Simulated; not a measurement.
Computed results, one entry a study.

## λ, α²F and ρ(T) of TiFe in the B2 ordering

It takes space group Pm-3m (No. 221, cubic). Conventional cell: a = 2.915 Å, b = 2.915 Å, c = 2.915 Å, α = 90.00°, β = 90.00°, γ = 90.00°. Nearest to Fe lie 8 Ti at 2.52 Å. Nearest to Ti lie 8 Fe at 2.52 Å. Farther neighbours are not listed.

```
method                                                                          : DFT PBEsol, scalar-relativistic, plane waves, PAW
program                                                                         : unnamed code
settings of one run                                                             : cutoff 420 eV, 9×9×9 k-mesh, Methfessel-Paxton occupations, smearing width 0.2 eV, 16×16×16 scattering mesh, 3×3×3 q-mesh
cost                                                                            : 10 runs, 4.7 min in all on 4 threads of Arm Neoverse V1, shared host (the runs of this entry)
notes                                                                           : The resistivity is not converged: the component that moves most changes by 52 % between the two finest meshes at 300 K. The structure is a hand-built model. In the run quoted no mode is imaginary at the wavevectors of the 3×3×3 mesh; wavevectors off that mesh are interpolated. Only scattering by harmonic phonons counts; impurities, grain boundaries and thermal expansion are left out. The structure was built by hand as an ordered model, and its stability against other phases was not tested.
run                                                                             : PBEsol, q 3×3×3, k 9×9×9, scattering 16×16×16
coupling constant λ                                                             : 0.109
log mean phonon energy ħω_log                                                   : 28.6 meV
states at the Fermi level                                                       : 0.205 states/eV/spin/cell
resistivity at 300 K                                                            : 7.56 μΩ cm
Drude plasma energy                                                             : 3.72 eV
resistivity times mean free path                                                : 20.5 × 10⁻¹⁶ Ω m²
Hall coefficient at 300 K                                                       : 107 × 10⁻¹¹ m³/C
change between its two finest scattering meshes                                 : λ 76 %, resistivity at 300 K 52 %
time of that run                                                                : 2.5 min
mean coupling λ at the supercell's wavevectors, PBEsol, k 8×8×8, width 0.298 eV : 0.368; 0.319 on the denser mesh 12×12×12
```

On the last rung that gave a resistivity at the base settings (q 3×3×3, k 9×9×9, scattering 16×16×16), TiFe in the B2 ordering has λ = 0.11 and a phonon-limited resistivity of 7.56 μΩ cm at 300 K. Couplings at a small supercell's wavevectors rest on few pairs of levels; they show trends and are no converged coupling constant.

[Logs are printed without paths, hosts, clocks, repeated set-up lines and the standing remarks that a program may print on its own settings, such as how far it seeks lower states.]

[Hosts, paths, dates, database ids (printed as entryN), source tags and the programs' standing remarks are cut or masked in the printed files.]
